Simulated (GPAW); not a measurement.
## STM contrast on 1T-MnSTe monolayer

The cell holds 3 atoms: 1 Te, 1 Mn and 1 S. Cell: a = 3.546 Å, b = 3.546 Å, c = 20.887 Å, α = 90.0°, β = 90.0°, γ = 120.0°. Vacuum lies along c.

```xyz
3
Lattice="3.5464 0.0000 0.0000 -1.7732 3.0713 0.0000 0.0000 0.0000 20.8873" Properties=species:S:1:pos:R:3
Te    1.7732    1.0238    9.0000
Mn    0.0000    0.0000   10.7393
S     0.0000    2.0475   11.8873
```

| Property | Result |
| --- | --- |
| method | GPAW, PAW setups; slab in vacuum (and 1 further level or step) |
| program | GPAW 26.7.0 |
| settings of one run | mode pw, cutoff 400 eV, PBE, k mesh (9, 9), fermi-dirac smearing, smearing width 0.05 eV, nbands 160, dipole on, probe 6.8 Å, height 4 Å, vac 9 Å, STM (-0.5, 0.5) V, collinear spin, starting moments 0 4 0 μB |
| cost | 2 runs, 15 min in all on 1 thread of Intel Xeon at 2.60GHz (Ice Lake), shared host (the runs of this entry) |
| notes | The images are of Tersoff-Hamann type: an s-wave tip, no tip-sample forces, heights closer than in a microscope. The relaxation of atoms and cell ran in a fully periodic cell without the dipole layer, so the atoms of this polar layer felt a small spurious field. One magnetic start was tried; another order may lie lower. The layer’s cell and atoms come from the relaxation; spin-orbit coupling and temperature are left out. |
| work function, upper and lower face | 5.529 and 4.437 eV |
| dipole along the normal | -0.0661 e Å |
| corrugation at -0.5 V | 0.0987 Å |
| corrugation at 0.5 V | 0.165 Å |

The corrugation at constant current is largest at 0.5 V, where the tip height varies by 0.17 Å over the cell. Negative sample bias images filled states, positive bias empty ones. The two faces differ by 1.1 eV, the step that the slab's dipole makes (e p/(ε0 A) gives 1.1 eV), so the dipole layer is needed.

[Logs are printed without paths, hosts, clocks, repeated set-up lines and the standing remarks that a program may print on its own settings, such as how far it seeks lower states.]

[Hosts, paths, dates, database ids (printed as entryN), source tags and the programs' standing remarks are cut or masked in the printed files.]
